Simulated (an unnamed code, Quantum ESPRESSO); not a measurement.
# Quantum ESPRESSO and the unnamed code on the carriers of Mg2SO (invented, alpha-NaFeO2 type), part 2 of 6

Wanted: the same band-edge quantities of Mg2SO (invented, alpha-NaFeO2 type) from two programs at one cell.

Quantum ESPRESSO 7.5 and the unnamed code; DFT PBE, scalar-relativistic, plane waves, GBRV ultrasoft pseudopotentials (the session's first sound run).

So far. Step 2 (Ground state, Quantum ESPRESSO): At this level the gap is 0.97 eV on the k-mesh of the self-consistent run, which can miss the band edges.

### 3. Bands over the whole zone, Quantum ESPRESSO

A mesh of 12×12×12 points at fixed density shows where the extrema lie and feeds the interpolation.

nscf.in

```
&control
  verbosity = 'high'
   calculation = 'nscf'
   prefix = 'x'
   outdir = './tmp'
   pseudo_dir = './pseudo'
/
&system
  nbnd = 26
   ibrav = 0
   nat = 4
   ntyp = 3
   ecutwfc = 45.0
   ecutrho = 270.0
   occupations = 'fixed'
/
&electrons
  diago_full_acc = .true.
  diago_thr_init = 1.0d-9
   conv_thr = 1.0d-12
   mixing_beta = 0.7
   electron_maxstep = 100
/
ATOMIC_SPECIES
 O      15.9990  O.upf
 S      32.0600  S.upf
 Mg     24.3050  Mg.upf
CELL_PARAMETERS angstrom
     1.682589007    0.971443216    5.545207388
    -1.682589007    0.971443216    5.545207388
     0.000000000   -1.942886432    5.545207388
ATOMIC_POSITIONS crystal
 O      0.000000000   0.000000000   0.000000000
 S      0.500000000   0.500000000   0.500000000
 Mg     0.261461713   0.261461713   0.261461713
 Mg     0.738538287   0.738538287   0.738538287
K_POINTS automatic
 12 12 12 0 0 0
```

The run is started by

```console
> OMP_NUM_THREADS=1 mpirun -n 4 pw.x -nk 4 -in nscf.in > nscf.out
```

What it wrote:

```text
[banner, memory and clock lines left out]
Program PWSCF v.7.5

     Atomic positions and unit cell read from directory:
     ./tmp/x.save/

     Message from routine setup:
     using ibrav=0 with symmetry is DISCOURAGED, use correct ibrav instead

     G-vector sticks info

     bravais-lattice index     =            0
     lattice parameter (alat)  =      11.1035  a.u.
     unit-cell volume          =     366.9958 (a.u.)^3
     number of atoms/cell      =            4
     number of atomic types    =            3
     number of electrons       =        32.00
     number of Kohn-Sham states=           26
     kinetic-energy cutoff     =      45.0000  Ry
     charge density cutoff     =     270.0000  Ry
     Exchange-correlation=  SLA  PW   PBX  PBC
                           (   1   4   3   4   0   0   0)

     celldm(1)=  11.103509  celldm(2)=   0.000000  celldm(3)=   0.000000
     celldm(4)=   0.000000  celldm(5)=   0.000000  celldm(6)=   0.000000

     crystal axes: (cart. coord. in units of alat)
               a(1) = (   0.286363   0.165332   0.943749 )
               a(2) = (  -0.286363   0.165332   0.943749 )
               a(3) = (   0.000000  -0.330663   0.943749 )

     reciprocal axes: (cart. coord. in units 2 pi/alat)
               b(1) = (  1.746037  1.008075  0.353201 )
               b(2) = ( -1.746037  1.008075  0.353201 )
               b(3) = (  0.000000 -2.016149  0.353201 )

     PseudoPot. # 1 for O  read from file:
     ./pseudo/O.upf
     Pseudo is Ultrasoft + core correction, Zval =  6.0
     Using radial grid of  737 points,  5 beta functions with:
                l(1) =   0
                l(2) =   0
                l(3) =   1
                l(4) =   1
                l(5) =   2
     Q(r) pseudized with  8 coefficients,  rinner =    0.900   0.900   0.900
                                                       0.900   0.900

     PseudoPot. # 2 for S  read from file:
     ./pseudo/S.upf
     Pseudo is Ultrasoft + core correction, Zval =  6.0
     Using radial grid of  907 points,  6 beta functions with:
                l(1) =   0
                l(2) =   0
                l(3) =   1
                l(4) =   1
                l(5) =   2
                l(6) =   2
     Q(r) pseudized with  8 coefficients,  rinner =    1.300   1.300   1.300
                                                       1.300   1.300

     PseudoPot. # 3 for Mg read from file:
     ./pseudo/Mg.upf
     Pseudo is Ultrasoft, Zval = 10.0
     Using radial grid of  821 points,  7 beta functions with:
                l(1) =   0
                l(2) =   0
                l(3) =   0
                l(4) =   1
                l(5) =   1
                l(6) =   2
                l(7) =   2
     Q(r) pseudized with  8 coefficients,  rinner =    1.200   1.200   1.200
                                                       1.200   1.200

     atomic species   valence    mass     pseudopotential
     O                 6.00    15.99900     O ( 1.00)
     S                 6.00    32.06000     S ( 1.00)
     Mg               10.00    24.30500     Mg( 1.00)

     12 Sym. Ops., with inversion, found

   Cartesian axes

     site n.     atom                  positions (alat units)
         1        O      tau(   1) = (   0.0000000   0.0000000   0.0000000  )
         2        S      tau(   2) = (   0.0000000   0.0000000   1.4156232  )
         3        Mg     tau(   3) = (  -0.0000000   0.0000000   0.7402625  )
         4        Mg     tau(   4) = (  -0.0000000  -0.0000000   2.0909838  )

   Crystallographic axes

     site n.     atom                  positions (cryst. coord.)
         1        O      tau(   1) = (  0.0000000  0.0000000  0.0000000  )
         2        S      tau(   2) = (  0.5000000  0.5000000  0.5000000  )
         3        Mg     tau(   3) = (  0.2614617  0.2614617  0.2614617  )
         4        Mg     tau(   4) = (  0.7385383  0.7385383  0.7385383  )

     number of k points=   189
                       cart. coord. in units 2pi/alat
        k(    1) = (   0.0000000   0.0000000   0.0000000), wk =   0.0011574
        k(    2) = (   0.0000000  -0.1680125   0.0294334), wk =   0.0069444
        k(    3) = (   0.0000000  -0.3360249   0.0588669), wk =   0.0069444
        k(    4) = (   0.0000000  -0.5040374   0.0883003), wk =   0.0069444
        k(    5) = (   0.0000000  -0.6720498   0.1177338), wk =   0.0069444
        k(    6) = (   0.0000000  -0.8400623   0.1471672), wk =   0.0069444
        [...]

                       cryst. coord.
        k(    1) = (   0.0000000   0.0000000   0.0000000), wk =   0.0011574
        k(    2) = (   0.0000000   0.0000000   0.0833333), wk =   0.0069444
        k(    3) = (   0.0000000   0.0000000   0.1666667), wk =   0.0069444
        k(    4) = (   0.0000000   0.0000000   0.2500000), wk =   0.0069444
        k(    5) = (   0.0000000   0.0000000   0.3333333), wk =   0.0069444
        k(    6) = (   0.0000000   0.0000000   0.4166667), wk =   0.0069444
        [...]

     Dense  grid:    27511 G-vectors     FFT dimensions: (  60,  60,  60)

     Smooth grid:    14985 G-vectors     FFT dimensions: (  48,  48,  48)

     Check: negative core charge=   -0.000002

     The potential is recalculated from file :
     ./tmp/x.save/charge-density

     Starting wfcs are   18 randomized atomic wfcs +    8 random wfcs

     Band Structure Calculation
     Davidson diagonalization with overlap

     Computing kpt #:     1  of    48 on this pool

     Computing kpt #:     2  of    48 on this pool

     Computing kpt #:     3  of    48 on this pool

     Computing kpt #:     4  of    48 on this pool

     Computing kpt #:     5  of    48 on this pool

     Computing kpt #:     6  of    48 on this pool

     Computing kpt #:     7  of    48 on this pool

     Computing kpt #:     8  of    48 on this pool

     Computing kpt #:     9  of    48 on this pool

     Computing kpt #:    10  of    48 on this pool

     Computing kpt #:    11  of    48 on this pool

     Computing kpt #:    12  of    48 on this pool

     Computing kpt #:    13  of    48 on this pool

     Computing kpt #:    14  of    48 on this pool

     Computing kpt #:    15  of    48 on this pool

     Computing kpt #:    16  of    48 on this pool

[...]
Computing kpt #:    41  of    48 on this pool

     Computing kpt #:    42  of    48 on this pool

     Computing kpt #:    43  of    48 on this pool

     Computing kpt #:    44  of    48 on this pool

     Computing kpt #:    45  of    48 on this pool

     Computing kpt #:    46  of    48 on this pool

     Computing kpt #:    47  of    48 on this pool

     Computing kpt #:    48  of    48 on this pool

     ethr =  1.00E-09,  avg # of iterations = 30.6

     End of band structure calculation

          k = 0.0000 0.0000 0.0000 (  1889 PWs)   bands (ev):

   -67.2844 -67.2817 -34.0750 -34.0487 -34.0449 -34.0449 -34.0402 -34.0402
   -10.0250  -5.1260   2.0341   5.1382   5.1382   6.4270   8.0189   8.0189
     8.9850  13.8852  16.2979  16.2979  17.3480  17.3937  17.3937  18.0867
    20.3968  21.1876

          k = 0.0000-0.1680 0.0294 (  1867 PWs)   bands (ev):

   -67.2843 -67.2817 -34.0744 -34.0496 -34.0452 -34.0452 -34.0412 -34.0404
    -9.9980  -5.0599   2.1274   4.8824   5.1045   6.3821   7.4903   7.9108
     9.3464  14.3403  15.8816  16.5467  16.7295  17.3689  17.4383  18.1331
    20.4494  21.1742

          k = 0.0000-0.3360 0.0589 (  1865 PWs)   bands (ev):

   -67.2840 -67.2817 -34.0730 -34.0522 -34.0461 -34.0461 -34.0437 -34.0408
    -9.9232  -4.8684   2.3988   4.3093   5.0145   6.2519   6.3613   7.6392
    10.1477  14.5206  15.3223  16.3490  16.9909  17.1819  17.7783  18.2362
    19.3370  21.3135

          k = 0.0000-0.5040 0.0883 (  1872 PWs)   bands (ev):

   -67.2836 -67.2816 -34.0709 -34.0559 -34.0479 -34.0472 -34.0465 -34.0415
    -9.8191  -4.5755   2.8191   3.6949   4.8965   5.1117   6.0309   7.3116
    11.1084  13.7285  14.5454  16.4638  17.0383  17.4067  18.4204  18.8204
    18.8740  21.2434

     [... levels at further points cut ...]
          k = 0.0000 0.0000-0.5298 (  1882 PWs)   bands (ev):

   -67.2842 -67.2819 -34.0712 -34.0525 -34.0446 -34.0446 -34.0405 -34.0405
    -9.9991  -5.2628   3.4043   4.1955   5.1527   5.1527   7.9675   7.9675
    10.9585  14.0144  14.1583  16.5140  16.5140  18.6105  18.7814  18.7814
    18.8721  18.8721

     highest occupied, lowest unoccupied level (ev):     8.0189    8.9850

     XML data file, pseudopotentials, collected wavefunctions
```

Numbers from this step:

```
gap on the band mesh : 0.9662 eV
```

(Continued in part 3 of 6.)

[Launcher and loader lines and one remark on files are left out of these logs.]

[Logs are printed without paths, hosts, clocks, repeated set-up lines and the standing remarks that a program may print on its own settings, such as how far it seeks lower states.]

[Hosts, paths, dates, database ids (printed as entryN), source tags and the programs' standing remarks are cut or masked in the printed files.]
